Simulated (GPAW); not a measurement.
# Near-edge structure at the Ti K edge of TiSe (P6_3/mmc)

Aim: the near-edge shape at the Ti K edge of TiSe (P6_3/mmc), and what the core hole does to it.

Program: GPAW 26.7.0. Level of theory: X-ray absorption from dipole matrix elements to empty bands, plane-wave PAW LDA. Results are calculated unless marked as measured.

## 1. The starting structure

It takes space group P6_3/mmc (No. 194, hexagonal). The conventional cell has a = 3.559 Å, b = 3.559 Å, c = 6.220 Å, α = 90.00°, β = 90.00°, γ = 120.00°. Nearest to Se lie 6 Ti at 2.58 Å. Ti has 6 Se at 2.58 Å nearest. Farther neighbours and most contacts between anions are not listed.

Structure file:

```xyz
4
Lattice="3.5590 0.0000 0.0000 -1.7795 3.0822 0.0000 0.0000 0.0000 6.2200" Properties=species:S:1:pos:R:3 pbc="T T T"
Se    1.7795    1.0274    4.6650
Se    0.0000    2.0548    1.5550
Ti    0.0000    0.0000    3.1100
Ti    0.0000    0.0000    0.0000
```

## 2. The field without a hole

The ground state comes first: it tells whether the system has a gap, which decides how the excited electron is treated.

scf.py reads:

```python
import numpy as np
from ase import Atoms
from ase.parallel import parprint, paropen
from gpaw import GPAW, PW, FermiDirac, Mixer, MixerDif, setup_paths
from gpaw.test import gen
setup_paths.insert(0, '.')
gen('Ti', name='nch1s', xcname='LDA', corehole=(1, 0, 0), write_xml=True)
from gpaw.mpi import world
world.barrier()

atoms = Atoms('Se2Ti2',
    cell=[[3.559, 0, 0],
     [-1.7795, 3.08218441, 0],
     [0, 0, 6.22]],
    scaled_positions=[[0.66666667, 0.33333333, 0.75],
     [0.33333333, 0.66666667, 0.25],
     [0, 0, 0.5],
     [0, 0, 0]],
    pbc=True)
atoms.calc = calc = GPAW(legacy_gpaw=True, mode=PW(430), xc='LDA', setups={2: 'nch1s'},
    kpts={'size': (8, 8, 4), 'gamma': True}, occupations=FermiDirac(0.05),
    charge=0, mixer=Mixer(0.1, 5, 50), maxiter=150,
    convergence={'density': 0.0001}, txt='scf.txt')
energy = atoms.get_potential_energy() + calc.get_reference_energy()
ef = calc.get_fermi_level()
out = dict(energy=energy, fermi=ef, forces=atoms.get_forces().tolist())
parprint(f'all-electron energy {energy:.4f} eV, Fermi level {ef:.4f} eV')
ev = np.array([[calc.get_eigenvalues(k, s) for k in range(len(calc.get_ibz_k_points()))] for s in range(calc.get_number_of_spins())])
out['homo'], out['lumo'], out['counts'] = ev[ev < ef].max(), ev[ev > ef].min(), sorted(set((ev < ef).sum((0, 2)).tolist()))
out['filled'] = (ev[:, 0] < ef).sum(1).tolist()
import json
with paropen('out.json', 'w') as f:
    json.dump(out, f)
```

Started as:

```console
$ OMP_NUM_THREADS=1 mpirun -n 4 gpaw python scf.py
```

Numbers of over 12 decimals in the logs are rounded to 6 here.

Output:

```text
Input parameters:
  convergence: {density: 0.0001}
  kpts: {gamma: True,
         size: (8, 8, 4)}
  maxiter: 150
  mixer: {backend: pulay,
          beta: 0.1,
          method: separate,
          nmaxold: 5,
          weight: 50}
  mode: {ecut: 430.0,
         name: pw}
  occupations: {fixmagmom: False,
                name: fermi-dirac,
                width: 0.05}
  setups: {2: nch1s}

Initialize ...

[... PAW data sets ...]

Reference energy: -178382.245393  # eV

Spin-paired calculation

[... convergence settings ...]
Symmetries present (total): 8
  [... symmetry matrices ...]

256 k-points: 8 x 8 x 4 Monkhorst-Pack grid + [1/16,1/16,1/8]
50 k-points in the irreducible part of the Brillouin zone
       k-points in crystal coordinates                weights
   0:     0.00000000    0.00000000    0.00000000          1/256
   1:     0.00000000    0.00000000    0.25000000          2/256
   2:     0.00000000    0.00000000    0.50000000          1/256
   3:     0.12500000    0.00000000   -0.25000000          6/256
   4:     0.12500000    0.00000000    0.00000000          6/256
   5:     0.12500000    0.00000000    0.25000000          6/256
   6:     0.12500000    0.00000000    0.50000000          6/256
   7:     0.12500000    0.12500000    0.00000000          6/256
   8:     0.12500000    0.12500000    0.25000000          8/256
   9:     0.12500000    0.12500000    0.50000000          6/256
          ...
  49:     0.50000000    0.50000000    0.50000000          3/256

Wave functions: Plane wave expansion
  Cutoff energy: 430.000 eV
  Number of coefficients (min, max): 1353, 1410
  Pulay-stress correction: 0.000000 eV/Ang^3 (de/decut=0.000000)
  Using FFTW library
  Wavefunction extrapolation:
    Improved wavefunction reuse through dual PAW basis

Occupation numbers: Fermi-Dirac:
  width: 0.0500  # eV

Eigensolver
   Davidson(niter=2)

Densities:
  Coarse grid: 18*18*30 grid
  Fine grid: 36*36*60 grid
  Total Charge: 0.000000

Density mixing:
  Method: separate
  Backend: pulay
  Linear mixing parameter: 0.1
  old densities: 5
  Width of damping distribution: 1.1
  Damping of long wavelength oscillations: 50

[... Hamiltonian set-up ...]
Number of atoms: 4
Number of atomic orbitals: 34
Number of bands in calculation: 26
Number of valence electrons: 36
Bands to converge: occupied

... initialized

Initializing position-dependent things.

Density initialized from atomic densities
Creating initial wave functions:
  26 bands from LCAO basis set

            Se

       Ti
         Se

       Ti

Atomic positions and initial magnetic moments

Positions:
   0 Se     1.779500    1.027395    4.665000    ( 0.0000,  0.0000,  0.0000)
   1 Se    -0.000000    2.054790    1.555000    ( 0.0000,  0.0000,  0.0000)
   2 Ti     0.000000    0.000000    3.110000    ( 0.0000,  0.0000,  0.0000)
   3 Ti     0.000000    0.000000    0.000000    ( 0.0000,  0.0000,  0.0000)

Unit cell:
           periodic     x           y           z      points  spacing
  1. axis:    yes    3.559000    0.000000    0.000000    18     0.1712
  2. axis:    yes   -1.779500    3.082184    0.000000    18     0.1712
  3. axis:    yes    0.000000    0.000000    6.220000    30     0.2073

  Lengths:   3.559000   3.559000   6.220000
  Angles:   90.000000  90.000000 120.000000

Effective grid spacing dv^(1/3) = 0.1915

iter:   1   -27.882384
iter:   2   -27.965795   -0.82  -1.46
iter:   3   -27.938748   -2.34  -1.50
iter:   4   -27.948808   -1.81  -1.59
iter:   5   -27.934566c  -2.04  -2.19
iter:   6   -27.933996c  -2.96  -2.30
iter:   7   -27.926411c  -2.66  -2.30
iter:   8   -27.928485c  -3.61  -2.90
iter:   9   -27.927853c  -4.40  -3.05
iter:  10   -27.927946c  -4.83  -3.16
iter:  11   -27.927911c  -5.29  -3.20
iter:  12   -27.928079c  -5.32  -3.66
iter:  13   -27.928168c  -5.77  -3.96
iter:  14   -27.928147c  -7.03  -4.03c
iter:  15   -27.928130c  -6.30  -4.09c
iter:  16   -27.928131c  -7.33  -4.18c
iter:  17   -27.928112c  -6.91  -4.29c
iter:  18   -27.928098c  -7.33  -4.50c
iter:  19   -27.928087c  -8.45c -4.62c

Converged after 19 iterations.

Dipole moment: (0.000000, -0.000000, -0.000000) |e|*Ang

Energy contributions relative to reference atoms: (reference = -178382.245393)

Kinetic:        +35.802584
Potential:      -31.366560
External:        +0.000000
XC:             -32.089638
Entropy (-ST):   -0.026965
Local:           -0.260990
SIC:             +0.000000
--------------------------
Free energy:    -27.941569
Extrapolated:   -27.928087

Showing only first 2 kpts
 Kpt  Band  Eigenvalues  Occupancy
  0    16      8.36215    2.00000
  0    17      9.52962    1.99983
  0    18      9.56120    1.99968
  0    19      9.56533    1.99965

  1    16      9.05109    2.00000
  1    17      9.68466    1.99620
  1    18      9.72140    1.99210
  1    19     10.25921    0.01069

Fermi level: 9.99792

No gap
No difference between direct/indirect transitions

Forces in eV/Ang:
  0 Se   -0.00000   -0.01141    0.00059
  1 Se    0.00000    0.01141   -0.00059
  2 Ti    0.00000    0.00000    0.00000
  3 Ti   -0.00000    0.00000    0.00000
Scalar-relativistic atomic LDA calculation for Ti (Titanium, Z=22)
Core hole in 1s state (1s occupation: 2.0)
600 radial gridpoints.
|------------------------------------------------|
|------------------------------------------------|
[... the atom generator's iteration count ...]

Energy contributions:
-------------------------
Kinetic:     +858.169401
XC:           -40.035523
Potential:  -1669.760805
-------------------------
Total:       -851.626927

state      eigenvalue         ekin         rmax
-----------------------------------------------
1s^2.0 :  -178.412898   235.142209        0.046
2s^2.0 :   -19.674824    40.676506        0.270
2p^6.0 :   -16.315972    39.591103        0.219
3s^2.0 :    -2.287902     8.427789        0.869
3p^6.0 :    -1.425558     7.161594        0.900
3d^2.0 :    -0.164024     3.704740        0.977
4s^2.0 :    -0.168799     0.875365        2.882
4p^0.0 :    -0.056429     0.465286        3.811
-----------------------------------------------
(units: Bohr and Hartree)

Generating PAW setup
Kinetic energy of the core from tauc = 793.509929
Cutoffs:
rc(s)=2.400
rc(p)=2.000
rc(d)=2.000
rc(vbar)=1.800
rc(comp)=2.300
rc(nct)=2.400

Kinetic energy of the core states: 789.184048
Charge: 0.0
Core electrons: 10.0
Valence electrons: 12.0
Pseudo-core charge: 0.000001
Shape function alpha=1.890
Pseudo-electron charge 6.382666
state    eigenvalue         norm
--------------------------------
3s(2) :    -2.287902     0.302066
4s(2) :    -0.168799     0.990650
3p(6) :    -1.425558     0.436626
4p(0) :    -0.056429     0.981035
3d(2) :    -0.164024     0.588737
*d    :     0.835976
--------------------------------

Diagonalizing with gridspacing h=0.050

state   all-electron     PAW
-------------------------------
3s:      -2.287902    -2.288205
3p:      -1.425558    -1.426242
3d:      -0.164024    -0.164519
*f:                    0.065395
-------------------------------
all-electron energy -178410.1735 eV, Fermi level 9.9979 eV
```

Elapsed: 13 s, on 4 MPI ranks of Arm Neoverse V2, shared host; peak memory 0.19 GiB.

The mesh shows no gap, so the system is treated as a metal and the core electron is put at the Fermi level (neutral cell).

## 3. Spectrum without a core hole, Ti atom 3

This cheap baseline ignores the attraction of the hole: it shows the absorber's empty states as they are in the ground state. The data set with a hole of occupation 0 only carries the core orbital.

The absorber has 6 Se at 2.58 Å (octahedral, site symmetry -3m).

xas.py reads:

```python
import numpy as np
from ase import Atoms
from ase.parallel import parprint, paropen
from gpaw import GPAW, PW, FermiDirac, Mixer, MixerDif, setup_paths
from gpaw.test import gen
setup_paths.insert(0, '.')
gen('Ti', name='nch1s', xcname='LDA', corehole=(1, 0, 0), write_xml=True)
from gpaw.mpi import world
world.barrier()

atoms = Atoms('Se2Ti2',
    cell=[[3.559, 0, 0],
     [-1.7795, 3.08218441, 0],
     [0, 0, 6.22]],
    scaled_positions=[[0.66666667, 0.33333333, 0.75],
     [0.33333333, 0.66666667, 0.25],
     [0, 0, 0.5],
     [0, 0, 0]],
    pbc=True)
atoms.calc = calc = GPAW(legacy_gpaw=True, mode=PW(430), xc='LDA', setups={2: 'nch1s'},
    kpts={'size': (11, 11, 6), 'gamma': True}, occupations=FermiDirac(0.1),
    charge=0, mixer=Mixer(0.1, 5, 50), maxiter=150,
    convergence={'density': 0.0001}, txt='scf.txt')
energy = atoms.get_potential_energy() + calc.get_reference_energy()
ef = calc.get_fermi_level()
out = dict(energy=energy, fermi=ef, forces=atoms.get_forces().tolist())
parprint(f'all-electron energy {energy:.4f} eV, Fermi level {ef:.4f} eV')
ev = np.array([[calc.get_eigenvalues(k, s) for k in range(len(calc.get_ibz_k_points()))] for s in range(calc.get_number_of_spins())])
out['homo'], out['lumo'], out['counts'] = ev[ev < ef].max(), ev[ev > ef].min(), sorted(set((ev < ef).sum((0, 2)).tolist()))
out['filled'] = (ev[:, 0] < ef).sum(1).tolist()

from ase.units import Ha
from gpaw.xas import dipole_matrix_elements
nb = int(calc.get_number_of_electrons() / 2) + 54
top, nb = nb, nb + 8 + nb // 12
nscf = calc.fixed_density(kpts={'size': (6, 6, 3), 'gamma': True}, nbands=nb,
    convergence={'bands': top, 'eigenstates': 1e-5}, maxiter=60, txt='nscf.txt')
cell = atoms.cell.array
ops = [cell.T @ U.T @ np.linalg.inv(cell.T) for U in nscf.wfs.kd.symmetry.op_scc]
E = np.arange(-25, 34, 0.1)
fwhm = np.interp(E, [4, 25], [0.94, 3.5])
Y, X, zero, highest = 0, 0, 1e9, 1e9
for spin in range(nscf.get_number_of_spins()):
    wfs = nscf.wfs
    A = dipole_matrix_elements(wfs.setups[2])
    eps = np.zeros((wfs.kd.nibzkpts, nb))
    d = np.zeros((3, A.shape[1], wfs.kd.nibzkpts, nb), complex)
    for kpt in wfs.kpt_u:
        if kpt.s == spin and 2 in kpt.P_ani:
            eps[kpt.k] = kpt.eps_n * Ha
            d[:, :, kpt.k] = (kpt.weight * wfs.nspins / 2) ** 0.5 * np.inner(A, kpt.P_ani[2])
    world.sum(eps)
    world.sum(d)
    T = np.einsum('amkn,bmkn->abkn', d, d.conj()).real
    T = sum(np.einsum('ai,ijkn,bj->abkn', R, T, R) for R in ops) / len(ops)
    empty = eps > ef
    zero, highest = min(zero, eps[empty].min()), min(highest, eps[:, top - 1].min())
    lines = [(eps, T, empty)] if spin == 0 else lines + [(eps, T, empty)]
for eps, T, empty in lines:
    f = np.einsum('aakn->akn', T).reshape(3, -1)
    x = eps.ravel() - zero
    w = np.interp(x, E, fwhm) / 2.35482
    g = np.exp(-0.5 * ((E[:, None] - x) / w) ** 2) / (w * (2 * np.pi) ** 0.5)
    Y = Y + (f * empty.ravel()) @ g.T
    X = X + (f * ~empty.ravel()) @ g.T
out.update(E=E.round(2).tolist(), xas=Y.tolist(), xes=X.tolist(), zero=zero, valid=highest - zero, nk=len(eps), nb=nb)
for i in range(0, len(E), 10):
    parprint(f'{E[i]:7.2f}', *(f'{v:10.3e}' for v in Y[:, i]))
import json
with paropen('out.json', 'w') as f:
    json.dump(out, f)
```

Started as:

```console
$ OMP_NUM_THREADS=1 mpirun -n 4 gpaw python xas.py
```

Output:

```text
Input parameters:
  convergence: {density: 0.0001}
  kpts: {gamma: True,
         size: (11, 11, 6)}
  maxiter: 150
  mixer: {backend: pulay,
          beta: 0.1,
          method: separate,
          nmaxold: 5,
          weight: 50}
  mode: {ecut: 430.0,
         name: pw}
  occupations: {fixmagmom: False,
                name: fermi-dirac,
                width: 0.1}
  setups: {2: nch1s}

Initialize ...

[...]
*d    :     0.835976
--------------------------------

Diagonalizing with gridspacing h=0.050

state   all-electron     PAW
-------------------------------
3s:      -2.287902    -2.288205
3p:      -1.425558    -1.426242
3d:      -0.164024    -0.164519
*f:                    0.065395
-------------------------------
all-electron energy -178410.1886 eV, Fermi level 10.0042 eV
[...]
32.00  3.701e-07  4.007e-07  4.934e-07
  33.00  3.708e-07  3.815e-07  4.597e-07
[key lines of the parts left out:]
Converged after 18 iterations.
Dipole moment: (0.000000, -0.000000, 0.000000) |e|*Ang
Free energy:    -28.007792
Fermi level: 10.00423
```

Wall time 37 s (4 MPI ranks); peak memory 0.26 GiB; 2.4 min of CPU time.

The Ti K spectrum, Ti atom 3, no core hole (energy from the lowest empty level; intensity scaled to a mean of 1 over the first 20 eV; polarised curves are means over the symmetry-equivalent atoms):

```tsv
E (eV)	isotropic	ε ⊥ c	ε ∥ c
-2.0	0.00	0.00	0.00
-1.5	0.00	0.00	0.00
-1.0	0.00	0.00	0.00
-0.5	0.01	0.01	0.01
0.0	0.09	0.09	0.07
0.5	0.18	0.21	0.13
1.0	0.22	0.24	0.17
1.5	0.27	0.32	0.16
2.0	0.33	0.42	0.14
2.5	0.41	0.47	0.28
3.0	0.44	0.48	0.37
3.5	0.35	0.37	0.31
4.0	0.41	0.45	0.33
4.5	0.63	0.69	0.51
5.0	0.64	0.69	0.52
5.5	0.76	0.88	0.53
6.0	1.02	1.17	0.72
6.5	1.21	1.31	1.03
7.0	1.44	1.42	1.49
7.5	1.68	1.55	1.95
8.0	1.76	1.66	1.97
8.5	1.69	1.73	1.60
9.0	1.60	1.70	1.39
9.5	1.47	1.52	1.38
10.0	1.36	1.34	1.41
10.5	1.34	1.27	1.49
11.0	1.35	1.28	1.49
11.5	1.28	1.24	1.35
12.0	1.18	1.15	1.24
12.5	1.13	1.05	1.28
13.0	1.13	1.00	1.38
13.5	1.11	1.00	1.33
14.0	1.04	0.99	1.14
14.5	0.96	0.97	0.96
15.0	0.93	0.95	0.89
15.5	0.95	0.96	0.93
16.0	1.00	1.00	1.00
16.5	1.06	1.05	1.07
17.0	1.10	1.10	1.12
17.5	1.14	1.13	1.15
18.0	1.17	1.16	1.17
18.5	1.19	1.19	1.17
19.0	1.19	1.21	1.16
19.5	1.19	1.22	1.12
20.0	1.16	1.20	1.07
20.5	1.13	1.18	1.03
21.0	1.09	1.15	0.98
21.5	1.07	1.13	0.94
22.0	1.05	1.13	0.91
22.5	1.05	1.13	0.88
23.0	1.04	1.13	0.87
23.5	1.03	1.11	0.86
24.0	1.01	1.07	0.88
24.5	0.98	1.02	0.90
25.0	0.95	0.96	0.93
25.5	0.93	0.92	0.96
26.0	0.93	0.90	0.99
26.5	0.94	0.91	1.02
27.0	0.97	0.93	1.05
27.5	1.01	0.97	1.09
28.0	1.04	0.99	1.12
28.5	1.05	1.00	1.15
29.0	1.04	0.98	1.16
29.5	1.01	0.94	1.15
30.0	0.97	0.89	1.12
30.5	0.92	0.84	1.08
31.0	0.87	0.79	1.03
31.5	0.84	0.76	0.99
32.0	0.81	0.74	0.94
```

Main maxima below 30 eV (height): 2.9 eV (0.45), 7.9 eV (1.76), 19.0 eV (1.19) and 28.5 eV (1.05). A K edge sees empty p states, which here mix into the lowest empty bands, so that weight starts at the zero.

The same matrix elements for filled bands give the Ti K emission of Ti atom 3 (ground-state approximation; energy from the lowest empty level, largest value 1):

```tsv
E (eV)	emission
-24.00	0.00
-23.25	0.00
-22.50	0.00
-21.75	0.00
-21.00	0.00
-20.25	0.00
-19.50	0.00
-18.75	0.00
-18.00	0.00
-17.25	0.00
-16.50	0.00
-15.75	0.03
-15.00	0.24
-14.25	0.42
-13.50	0.06
-12.75	0.00
-12.00	0.00
-11.25	0.00
-10.50	0.00
-9.75	0.00
-9.00	0.00
-8.25	0.00
-7.50	0.05
-6.75	0.35
-6.00	0.43
-5.25	0.58
-4.50	0.97
-3.75	0.45
-3.00	0.14
-2.25	0.03
-1.50	0.04
-0.75	0.09
0.00	0.05
0.75	0.00
1.50	0.00
2.25	0.00
3.00	0.00
```

Emission maxima: -14.4 eV (0.46), -6.4 eV (0.48), -4.6 eV (1.00) and -0.6 eV (0.10).

## 4. Reference energy of the supercell

The photon energy needs a difference of total energies, so the cell and mesh of the coming hole run are first run without a hole.

scf.py, as its differences from that of step 2:

```diff
@@ -10,13 +10,25 @@
 
-atoms = Atoms('Se2Ti2',
-    cell=[[3.559, 0, 0],
-     [-1.7795, 3.08218441, 0],
-     [0, 0, 6.22]],
-    scaled_positions=[[0.66666667, 0.33333333, 0.75],
-     [0.33333333, 0.66666667, 0.25],
-     [0, 0, 0.5],
-     [0, 0, 0]],
+atoms = Atoms('Se8Ti8',
+    cell=[[7.118, 0, 0],
+     [3.559, -6.16436882, 0],
+     [-3.559, 0, -6.22]],
+    scaled_positions=[[0.95833333, 0.83333333, 0.25],
+     [0.95833333, 0.33333333, 0.25],
+     [0.45833333, 0.83333333, 0.25],
+     [0.45833333, 0.33333333, 0.25],
+     [0.04166667, 0.66666667, 0.75],
+     [0.04166667, 0.16666667, 0.75],
+     [0.54166667, 0.66666667, 0.75],
+     [0.54166667, 0.16666667, 0.75],
+     [0.75, 0, 0.5],
+     [0.75, 0.5, 0.5],
+     [0.25, 0, 0.5],
+     [0.25, 0.5, 0.5],
+     [0, 0, 0],
+     [0, 0.5, 0],
+     [0.5, 0, 0],
+     [0.5, 0.5, 0]],
     pbc=True)
-atoms.calc = calc = GPAW(legacy_gpaw=True, mode=PW(430), xc='LDA', setups={2: 'nch1s'},
-    kpts={'size': (8, 8, 4), 'gamma': True}, occupations=FermiDirac(0.05),
+atoms.calc = calc = GPAW(legacy_gpaw=True, mode=PW(430), xc='LDA', setups={8: 'nch1s'},
+    kpts={'size': (3, 3, 3), 'gamma': True}, occupations=FermiDirac(0.1),
     charge=0, mixer=Mixer(0.1, 5, 50), maxiter=150,
```

Started as:

```console
$ OMP_NUM_THREADS=1 mpirun -n 4 gpaw python scf.py
```

Output:

```text
Input parameters:
  convergence: {density: 0.0001}
  kpts: {gamma: True,
         size: (3, 3, 3)}
  maxiter: 150
  mixer: {backend: pulay,
          beta: 0.1,
          method: separate,
          nmaxold: 5,
          weight: 50}
  mode: {ecut: 430.0,
         name: pw}
  occupations: {fixmagmom: False,
                name: fermi-dirac,
                width: 0.1}
  setups: {8: nch1s}

Initialize ...

[...]
4s(2) :    -0.168799     0.990650
3p(6) :    -1.425558     0.436626
4p(0) :    -0.056429     0.981035
3d(2) :    -0.164024     0.588737
*d    :     0.835976
--------------------------------

Diagonalizing with gridspacing h=0.050

state   all-electron     PAW
-------------------------------
3s:      -2.287902    -2.288205
3p:      -1.425558    -1.426242
3d:      -0.164024    -0.164519
*f:                    0.065395
-------------------------------
all-electron energy -713640.5324 eV, Fermi level 10.0114 eV
[key lines of the parts left out:]
Converged after 26 iterations.
Dipole moment: (0.000000, 0.000000, 0.000000) |e|*Ang
Free energy:   -111.813036
Fermi level: 10.01136
```

The job ended after 72 s (4 MPI ranks; peak memory 0.29 GiB; 4.8 min of CPU time).

Reference energy: -713640.532 eV with the cores included.

[end of part 1 of 2]

[Banner, clock and machine lines of the logs are left out without a mark of their own.]

[Logs are printed without paths, hosts, clocks, repeated set-up lines and the standing remarks that a program may print on its own settings, such as how far it seeks lower states.]

[Hosts, paths, dates, database ids (printed as entryN), source tags and the programs' standing remarks are cut or masked in the printed files.]

[Lists of maxima count a maximum above −3 eV only where it reaches 4 % of the highest in the window and stands out from its surroundings by 2 % of it (1.5 % where it reaches 55 %); shoulders and weaker maxima are passed over, and of the rest the first, up to two pre-edge ones and the few strongest are named.]
